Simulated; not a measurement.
**From LDA to G0W0: SnS2/SnS2 (1T bilayer)**

How far does one-shot GW move the LDA gap of SnS2/SnS2 (1T bilayer)?

Main program and level: unnamed code; LDA, then G0W0 on it, plane waves, PAW.

## (1) Starting point

The cell holds 6 atoms: 2 Sn and 4 S. Cell: a = 3.625 Å, b = 3.625 Å, c = 40.700 Å, α = 90.0°, β = 90.0°, γ = 120.0°. Regions: layer 1 (SnS2), 3 atoms (1 Sn and 2 S); layer 2 (SnS2), 3 atoms (1 Sn and 2 S). Vacuum lies along c.

The structure was relaxed with LDA. The runs that relaxed it are not among those shown. The Coulomb interaction is cut off across the vacuum.

The logs state that the PAW files were generated under PBE.

## (2) Bands along the symmetry lines

Levels along a band path and on the mesh show where this functional puts the band edges.

This step: DFT, LDA, plane waves, PAW; PAW set soft_1.

Input file input.yaml:

```yaml
crystal:
  lattice:
    - [3.6253644317, 0.0, 0.0]
    - [-1.8126822159, 3.1396576958, 0.0]
    - [0.0, 0.0, 40.7]
  atoms:
    - { symbol: Sn, position: [0.0, 0.0, 0.4284781192] }
    - { symbol: S, position: [0.3333333333, 0.6666666667, 0.4644978427] }
    - { symbol: S, position: [0.6666666667, 0.3333333333, 0.3925396958] }
    - { symbol: Sn, position: [0.3333333333, 0.6666666667, 0.5715218808] }
    - { symbol: S, position: [0.6666666667, 0.3333333333, 0.6074603042] }
    - { symbol: S, position: [0.0, 0.0, 0.5355021573] }
  periodic: [true, true, false]
kpoints:
  mp_grid: { grid: [6, 6, 1] }
  band_path:
    path:
      - [0, 0, 0]
      - [0.5, 0, 0]
      - [0.3333333333333, 0.3333333333333, 0]
      - [0, 0, 0]
    npoints: 10
hamiltonian:
  xc: lda
  pseudopotentials: { kind: paw, paw: { folder: soft_1 }, xc_functional: pbe }
scf:
  occupations: { method: fermi_dirac, width: 0.02 }
  n_extra_bands: 6
output:
  eigenvalues: true
  write_density: true
  write_potential: true
  elf: true
  volumetric_format: npy
```

On the command line:

```sh
dft run input.yaml --threads 4 --pin off --max-ram 17510MiB --backend cpu --events-out ev --progress --plain --runs-dir out
```

Numbers of over 12 decimals in the logs are rounded to 6 here.

The program printed:

```text
scf.n_extra_bands = 6 over 26 filled bands (N_el = 52.0): the run solves 32 bands
Engine: dft, aarch64-unknown-linux-gnu
Pseudopotentials: kind: paw
Pseudopotential: Sn, paw, valence charge 14, recommended cutoff 420 eV (normal), soft_1/Sn.paw
Pseudopotential: S, paw, valence charge 6, recommended cutoff 420 eV (normal), soft_1/S.paw
Functional definition: SPW92
  exchange = slater_x
  correlation = pw_c
Crystal: 6 atoms, lattice volume = 463.264 Å³
Basis set: ecut = 420 eV, 8933 PW (Γ)
Bands: 32, of which v1, the nominal top of the filled ones, is band 26 counted from 1 (25 counted from 0)
Symmetry: 12 space group operations
Space group: P-3m1 (ITA 164), of the structure as read, at distance tolerance 7.7e-5 Å
k-points: 7 of 36
Non-local potential: Sn, projectors of the file, l = 0: 2, l = 1: 2, l = 2: 2, l = 3: 1
Non-local potential: S, projectors of the file, l = 0: 2, l = 1: 2, l = 2: 1
PAW form: soft (Blöchl's): semilocal exchange-correlation on the pseudo side does not see the compensation charge
PAW frozen core: Sn, regenerated for the run's functional, and the local potential with it (the file was generated under x = pbe(κ = 0.804, μ = 0.219515), c = pbe(β = 0.066725))
PAW frozen core: S, regenerated for the run's functional, and the local potential with it (the file was generated under x = pbe(κ = 0.804, μ = 0.219515), c = pbe(β = 0.066725))
PAW one-centre angular grid: Sn, 590 points (default); XC on 64 Gauss nodes
PAW one-centre angular grid: S, 110 points (default); XC on 64 Gauss nodes
Initial density: superposition of atomic densities (neutral atoms: chi_scale 0, normalization atom)
Initial wavefunctions: pseudopotential atomic-orbital guess
Functional: x = slater, c = lda
SCF iter   1: F=—  HF=-15240.579145 eV  |F-HF|=—  |Δ(HF+E_count)|=         —  Δρ=2.07e-2  dr2=2.99e0  ethr=3.10e-3  ⟨swp⟩=18.6  Hψ=1956  notcnv=0
preconditioner: auto → Resta (q_TF=auto, 1.895 Å⁻¹)  ε∞=1.7  [insulator: Δε(μ)=1.688 eV  Ē_g=15.142 eV  σ=0.020 eV  W_gap=1.00  n_scr=24 (ndim 8)  ℏωp=12.4 eV  f_vac=0.693  D(μ)=0.00/eV (n_scr^D=0)  ε∞_Penn≈1.7  vacuum switching on, ρ_ref=1.7e-2 e/Å³]
SCF iter   2: F=—  HF=-15239.628760 eV  |F-HF|=—  |Δ(HF+E_count)|=   9.50e-1  Δρ=8.18e-3  dr2=2.63e-1  ethr=3.10e-3  ⟨swp⟩=4.9  Hψ=572  notcnv=0  defer=12
SCF iter   3: F=—  HF=-15239.574324 eV  |F-HF|=—  |Δ(HF+E_count)|=   5.44e-2  Δρ=3.84e-3  dr2=5.97e-2  ethr=5.06e-4  ⟨swp⟩=4.0  Hψ=457  notcnv=0  defer=12
SCF iter   4: F=—  HF=-15239.576567 eV  |F-HF|=—  |Δ(HF+E_count)|=   2.24e-3  Δρ=1.81e-3  dr2=1.01e-1  ethr=1.15e-4  ⟨swp⟩=4.9  Hψ=494  notcnv=0  defer=12
SCF iter   5: F=—  HF=-15239.566025 eV  |F-HF|=—  |Δ(HF+E_count)|=   1.05e-2  Δρ=8.04e-4  dr2=1.01e-2  ethr=1.15e-4  ⟨swp⟩=3.7  Hψ=341  notcnv=0  defer=12
SCF iter   6: F=—  HF=-15239.565038 eV  |F-HF|=—  |Δ(HF+E_count)|=   9.87e-4  Δρ=2.09e-4  dr2=4.64e-4  ethr=1.94e-5  ⟨swp⟩=2.9  Hψ=335  notcnv=0  defer=12
SCF iter   7: F=—  HF=-15239.565030 eV  |F-HF|=—  |Δ(HF+E_count)|=   7.70e-6  Δρ=4.93e-5  dr2=7.66e-6  ethr=8.92e-7  ⟨swp⟩=3.7  Hψ=504  notcnv=0  defer=12
SCF iter   8: F=—  HF=-15239.565122 eV  |F-HF|=—  |Δ(HF+E_count)|=   9.21e-5  Δρ=1.68e-5  dr2=6.85e-7  ethr=1.47e-8  ⟨swp⟩=4.1  Hψ=613  notcnv=0  defer=12
SCF iter   9: F=-15239.565122 eV  HF=-15239.565122 eV  |F-HF|=2.15e-8  |Δ(HF+E_count)|=   1.94e-7  Δρ=2.85e-6  dr2=3.91e-8  ethr=1.92e-10  ⟨swp⟩=17.3  Hψ=1082  notcnv=0
SCF 1 converged in 9 iterations: F = -15239.565122 eV  dr2 = 3.91e-8
  greatest PAW one-centre occupation: 0.995 electrons in one spin orbital (limit 2), on the Sn atom at site 3 (counted from 0), in its partial waves of l = 2
NSCF: frozen V_eff on 31 k-points
WARN: The output density's exchange-correlation potential varies sharply where the density is thin. Do not read a vacuum level from v_tot or v_xc, or from such a field of the output density. On a cell that repeats whose density bears no net charge and no dipole along the vacuum's axis use v_es (v_loc + v_h of the components); under efield.dipole_correction with no amplitude use v_es + v_field, which holds any externa [...]
SCF converged after 9 iterations
Free energy (F): -15239.565122 eV
Harris-Foulkes:  -15239.565122 eV  (|F-HF|=2.15e-8)
Internal energy: -15239.565122 eV  (E = F + TS)
E sigma→0 (E₀):  -15239.565122 eV
Fermi energy:    -6.252077 eV
--- Per-component energies (eV) ---
  E_band       = -928.223180
  E_kinetic    = 764.274361
  E_local      = -144835.319355  (includes V_loc(G=0)·N_el)
  E_nonlocal   = 442.628417
  E_hartree    = 71945.789521
  E_xc         = -601.469580
  E_vxc        = -492.740833  (∫ρ·V_xc dr)
  E_paw        = -10763.080793  (= ΣΔE_a)
  E_vpaw       = -698.660347  (= ΣTr[D̂ρ^β])
  E_aug_tail   = 0.000563  (compensation charges beyond the density's cutoff)
  E_ewald      = 67806.149171
  E_core_change = 1.462573  (= ΣΔE_core)
  E_smearing   = -0.000000  (= −TS)
  E_closure    = -0.000000  (closes the sum)
  Σ components = -15239.565122   (vs F -15239.565122, Δ=0.00e0)
--- Band table (eV; the first three rows and the last of 7) ---
  k-point 0: bands = [... 22 lower, -7.0363, -7.0363, -6.9598, -6.9598, -4.6833, -3.9949, -3.2691, -3.1512, ... 2 higher]
  k-point 1: bands = [... 22 lower, -7.9030, -7.1167, -6.9793, -6.8517, -3.9634, -3.8829, -2.4338, -2.1228, ... 2 higher]
  k-point 2: bands = [... 22 lower, -7.7701, -7.1761, -7.1184, -6.9931, -5.0593, -4.7547, -2.2182, -1.9362, ... 2 higher]
  k-point 6: bands = [... 22 lower, -7.7645, -7.6661, -7.6661, -7.4735, -4.2044, -4.2044, -1.3817, -0.8742, ... 2 higher]
```

Elapsed: 7.2 s, on 4 threads of Arm Neoverse V1, shared host; peak memory 0.76 GiB; 27 s of CPU time.

This step gave:

```yaml
filled_bands: 26
gap: 1.180 eV
valence_top_at: k = (0.150, 0.000, 0.000)
conduction_bottom_at: M
least_direct_gap: 1.420 eV
cell_height: 40.7 Å
thickness_between_outer_atoms: 8.747 Å
ionisation_potential_top_face: 6.850 eV
electron_affinity_top_face: 5.670 eV
```

Over mesh and path the gap is 1.180 eV, from k = (0.150, 0.000, 0.000) to k = (0.500, 0.000, 0.000). The least direct gap found is 1.420 eV, at k = (0.500, 0.000, 0.000). On the 6×6×1 mesh alone the same run gives 1.182 eV, so that mesh misses an edge of LDA: 1.182 − 1.180 = +0.002 eV. The program's warnings for this run: xc potential rough in thin density.

Electronic bands along the path, in eV, zero at the top of the highest nominally filled band:

| point | band 23 | band 24 | band 25 | band 26 | band 27 | band 28 | band 29 | band 30 |
| --- | --- | --- | --- | --- | --- | --- | --- | --- |
| Γ | -0.19 | -0.19 | -0.11 | -0.11 | 2.17 | 2.85 | 3.58 | 3.70 |
| halfway | -1.02 | -0.25 | -0.22 | -0.06 | 2.40 | 2.58 | 4.65 | 5.00 |
| M | -0.96 | -0.44 | -0.28 | -0.24 | 1.18 | 1.64 | 4.45 | 4.61 |
| halfway | -1.01 | -0.96 | -0.61 | -0.32 | 2.05 | 2.48 | 5.45 | 5.60 |
| K | -0.91 | -0.82 | -0.82 | -0.62 | 2.65 | 2.65 | 5.47 | 5.98 |
| halfway | -1.10 | -0.78 | -0.69 | -0.04 | 2.74 | 2.96 | 5.32 | 5.52 |
| Γ | -0.19 | -0.19 | -0.11 | -0.11 | 2.17 | 2.85 | 3.58 | 3.70 |

Valence density in the ca plane at fractional y = 0.000, with atoms of Sn and S within 0.2 Å of it. It is the smooth field of the valence electrons, not physical close to the nuclei.

Ten steps, logarithmic in the rise over the least value, from '0' (0 e/Å³) to '9' (11 e/Å³), each cell a mean:
```
00000000000000000000125898631100124544432100
00000000000000000001123566422100013444432111
00000000000000000011222233222210011233322222
00000000000000000012332212223221000111222333
00000000000000000012332211223221000011223333
00000000000000000012222222222211001122222223
00000000000000000001223344322110012344322211
00000000000000000000124787521100023455432111
00000000000000000000125899731000124534532100
```
Columns run along c (16.0 Å, from fractional 0.21 to 0.61 of the cell), rows up along a (3.6 Å). Atoms in or near the plane, at fractional coordinates: Sn at (0.43, 0.00), S at (0.54, 0.00).

Electrostatic potential energy in the ca plane at fractional y = 0.000, with atoms of Sn and S within 0.2 Å of it. With pseudopotentials it is smooth inside the atoms' cores, unlike the true potential.

Ten even steps from '0' (-38 eV) to '9' (0 eV), each cell a mean:
```
99999999999999999999871486158999984000278999
99999999999999999999885111378999997422688889
99999999999999999999887656788999999877877788
99999999999999999998888888888899999998876677
99999999999999999998788888887889999998865677
99999999999999999998888877888899999988876778
99999999999999999999886423578999998756788888
99999999999999999999873142168999996100478899
99999999999999999999861698148999983000178999
```
Columns run along c (16.0 Å, from fractional 0.21 to 0.61 of the cell; values clipped at the 3rd and 97th percentile), rows up along a (3.6 Å). Atoms in or near the plane, at fractional coordinates: Sn at (0.43, 0.00), S at (0.54, 0.00).

## (3) G0W0 on the 6×6×1 mesh

G0W0 replaces the xc potential by a self-energy built once from the orbitals of the start. Levels are corrected in the window of bands that the input names, at points of the mesh.

This step: G0W0 on LDA, plane waves, PAW; PAW set soft_1.

input.yaml, the sections that differ from step 2:

```yaml
kpoints:
  mp_grid: { grid: [6, 6, 1] }
scf:
  occupations: { method: fixed }
  convergence: { dr2_threshold: 1.0e-10 }
gw:
  n_empty_bands: 683
  ecut_chi: 75.0
  qp_bands: [v2, c2]
  qp_kpoints: band_edges
  screening: { model: contour_deformation }
# crystal, hamiltonian: as in step 2
# output: removed
```

The program printed:

```text
[...]
Crystal: 6 atoms, lattice volume = 463.264 Å³
Basis set: ecut = 420 eV, 8933 PW (Γ)
Bands: 32, of which v1, the nominal top of the filled ones, is band 26 counted from 1 (25 counted from 0)
Symmetry: 12 space group operations
[...]
k-points: 7 of 36
[...]
SCF iter   1: F=—  HF=-15240.578881 eV  |F-HF|=—  |Δ(HF+E_count)|=         —  Δρ=2.06e-2  dr2=2.99e0  ethr=3.10e-3  ⟨swp⟩=8.0  Hψ=1268  notcnv=0  defer=28
[...]
SCF iter  13: F=-15239.565122 eV  HF=-15239.565122 eV  |F-HF|=2.91e-11  |Δ(HF+E_count)|=  4.00e-11  Δρ=2.55e-8  dr2=3.74e-12  ethr=1.00e-12  ⟨swp⟩=4.0  Hψ=541  notcnv=0
SCF 1 converged in 13 iterations: F = -15239.565122 eV  dr2 = 3.74e-12
[...]
NSCF: frozen V_eff on 7 k-points
G₀W₀ screening: q 1/7
[... further progress lines ...]
SCF converged after 13 iterations
Free energy (F): -15239.565122 eV
[...]
Internal energy: -15239.565122 eV  (E = F + TS)
E sigma→0 (E₀):  -15239.565122 eV
Fermi energy:    -6.851648 eV
[...]
--- Band table (eV; the first three rows and the last of 7) ---
  k-point 0: bands = [... 22 lower, -7.0363, -7.0363, -6.9598, -6.9598, -4.6833, -3.9949, -3.2691, -3.1512, ... 2 higher]
  k-point 1: bands = [... 22 lower, -7.9030, -7.1167, -6.9793, -6.8516, -3.9634, -3.8829, -2.4339, -2.1228, ... 2 higher]
  k-point 2: bands = [... 22 lower, -7.7701, -7.1761, -7.1184, -6.9931, -5.0593, -4.7547, -2.2182, -1.9362, ... 2 higher]
  k-point 6: bands = [... 22 lower, -7.7645, -7.6661, -7.6661, -7.4734, -4.2044, -4.2044, -1.3817, -0.8742, ... 2 higher]
--- G₀W₀: contour deformation, 7 samples at zero and on the imaginary axis and 2 off it, 36 q-points, 683 empty bands' worth ---
  eigenvalues of the whole cell's RPA ε∞ on this k-mesh (on a slab, of 1 + 4πα/V) = 1.2308, 3.2575, 3.2575; static W/v taken at q = 0 is 0.469353
  gw.qp_kpoints: band_edges: 6 of 7 stored k-points solved, in 1 pass; an edge of the gap read off the rows below is read off those points alone
    valence top: of the k-points left out ik 6 came nearest to being solved in a further pass, in band 26 (counted from 1, as in the quasiparticle table): it holds the edge there only if its correction is more favourable than any solved in that band by at least 0.620 eV; those differ by 0.086 eV
    conduction bottom: of the k-points left out ik 6 came nearest to being solved in a further pass, in band 27 (counted from 1, as in the quasiparticle table): it holds the edge there only if its correction is more favourable than any solved in that band by at least 1.465 eV; those differ by 0.123 eV
    ik  band        ε_KS         Σx   Σc(E_QP)       V_xc       Z   E_QP_lin       E_QP  E_QP is
     0    25     -6.9598   -18.3914     1.8064   -16.2530  0.7349    -7.2941    -7.2918  root
     0    26     -6.9598   -18.3914     1.8064   -16.2530  0.7349    -7.2941    -7.2918  root
     0    27     -4.6833   -11.6891    -3.2410   -15.8161  0.7759    -3.7852    -3.7974  root
     0    28     -3.9949   -11.9423    -3.4141   -16.2874  0.7667    -3.0466    -3.0638  root
     1    25     -6.9793   -18.2652     1.8623   -16.0571  0.7333    -7.3277    -7.3251  root
     1    26     -6.8516   -18.3482     1.8096   -16.2047  0.7357    -7.1879    -7.1856  root
     1    27     -3.9634   -11.7444    -3.5321   -16.2105  0.7553    -3.0110    -3.0295  root
     1    28     -3.8829   -11.7457    -3.5677   -16.2570  0.7540    -2.9196    -2.9394  root
     2    25     -7.1184   -18.1005     2.1827   -15.4854  0.7306    -7.5554    -7.5508  root
     2    26     -6.9931   -18.3068     1.8807   -16.0713  0.7335    -7.3507    -7.3480  root
     2    27     -5.0593   -10.5944    -3.2586   -14.7055  0.7676    -4.1945    -4.2069  root
     2    28     -4.7547   -10.6994    -3.3956   -14.9760  0.7647    -3.8587    -3.8737  root
     3    25     -7.1277   -18.1940     2.1884   -15.5673  0.7295    -7.5709    -7.5660  root
     3    26     -7.0895   -18.3048     1.9241   -16.0155  0.7320    -7.4577    -7.4547  root
     3    27     -5.6698   -10.4183    -3.0667   -14.2963  0.7708    -4.8491    -4.8586  root
     3    28     -5.2070   -10.7285    -3.2367   -14.8199  0.7669    -4.3400    -4.3524  root
     4    25     -7.5414   -17.7580     2.2934   -15.0121  0.7230    -8.0003    -7.9939  root
     4    26     -6.8856   -18.2624     2.0678   -15.7921  0.7335    -7.2916    -7.2880  root
     4    27     -4.1113   -11.7240    -3.4980   -16.1539  0.7515    -3.1593    -3.1795  root
     4    28     -3.8895   -11.8110    -3.5996   -16.3518  0.7467    -2.9261    -2.9483  root
     5    25     -7.5013   -17.8325     2.2733   -15.1061  0.7220    -7.9607    -7.9543  root
     5    26     -7.0724   -18.1873     2.1275   -15.6419  0.7304    -7.4945    -7.4903  root
     5    27     -4.6760   -11.1470    -3.2985   -15.3233  0.7590    -3.7832    -3.7983  root
     5    28     -4.2820   -11.5388    -3.4416   -15.8908  0.7522    -3.3526    -3.3715  root
```

Wall time 10 min (4 threads); peak memory 5.3 GiB; 40 min of CPU time.

This step gave:

| Property | Result |
| --- | --- |
| bands summed | 709 |
| plane waves in the screening matrix | 723 |
| q-points in the mesh | 36 |
| G0W0 gap over the corrected points | 2.327 eV |
| k of the valence top | 0, 0.1667, 0 |
| k of the conduction bottom | 0, -0.5, 0 |
| starting gap on the mesh | 1.182 eV |
| Z at the valence top | 0.7357 |
| Z at the conduction bottom | 0.7708 |
| least direct G0W0 gap over the corrected points | 2.596 eV |

Over 6 of 7 irreducible mesh points the G0W0 gap is 2.327 eV, from k = (0.000, 0.167, 0.000) to k = (0.000, -0.500, 0.000). The LDA gap of this run on the mesh is 1.182 eV. The two states that bound the G0W0 gap lie that far apart at the start, so the correction of the gap is 2.327 − 1.182 = +1.145 eV.

Labels follow the order of the start: v1 is the top filled band, c1 the lowest empty one; levels that stay degenerate share a row, the window can cut a multiplet, doubted levels are not marked in this list, bands outside the window were not corrected, and the list may be a part of the corrected levels. Levels before and after the correction, in eV, zero at the valence-band top of each column:

```csv
,conduction bottom,valence top
Kohn-Sham,1.18,0.00
G0W0,2.33,0.00
```

|  | level | occupation | energy (eV) |
| --- | --- | --- | --- |
| Kohn-Sham | (0 0.167 0) v2 | 2 | -0.128 |
| Kohn-Sham | (0 0.167 0) v1 | 2 | 0.000 |
| Kohn-Sham | (0 0.167 0) c1 | 0 | 2.888 |
| Kohn-Sham | (0 0.167 0) c2 | 0 | 2.969 |
| Kohn-Sham | (0 -0.5 0) v2 | 2 | -0.276 |
| Kohn-Sham | (0 -0.5 0) v1 | 2 | -0.238 |
| Kohn-Sham | (0 -0.5 0) c1 | 0 | 1.182 |
| Kohn-Sham | (0 -0.5 0) c2 | 0 | 1.645 |
| G0W0 | (0 0.167 0) v2 | 2 | -0.140 |
| G0W0 | (0 0.167 0) v1 | 2 | 0.000 |
| G0W0 | (0 0.167 0) c1 | 0 | 4.156 |
| G0W0 | (0 0.167 0) c2 | 0 | 4.246 |
| G0W0 | (0 -0.5 0) v2 | 2 | -0.380 |
| G0W0 | (0 -0.5 0) v1 | 2 | -0.269 |
| G0W0 | (0 -0.5 0) c1 | 0 | 2.327 |
| G0W0 | (0 -0.5 0) c2 | 0 | 2.833 |

The parts of the quasiparticle energy for the two states that bound the G0W0 gap, in eV on the run's own scale (QP = start + Σx + Σc − Vxc, with Σc at the quasiparticle energy):

```csv
edge,k,band,start,Σx,Σc,Vxc,Z,QP
valence top,"(0.000, 0.167, 0.000)",26,−6.852,−18.348,1.810,−16.205,0.736,−7.186
conduction bottom,"(0.000, -0.500, 0.000)",27,−5.670,−10.418,−3.067,−14.296,0.771,−4.859
```

(Continued in part 2 of 2.)

[Paths, hosts, dates, memory and timing lines, banners, echoed tables and standing remarks are left out of the program output.]

[Logs are printed without paths, hosts, clocks, repeated set-up lines and the standing remarks that a program may print on its own settings, such as how far it seeks lower states.]

[Runs of the session that timed out or met a known fault of the program may be left out.]

[Cells called generated may have been cut or substituted from an entry of the Crystallography Open Database or the Materials Project.]

[Hosts, paths, dates, database ids (printed as entryN), source tags and the programs' standing remarks are cut or masked in the printed files.]
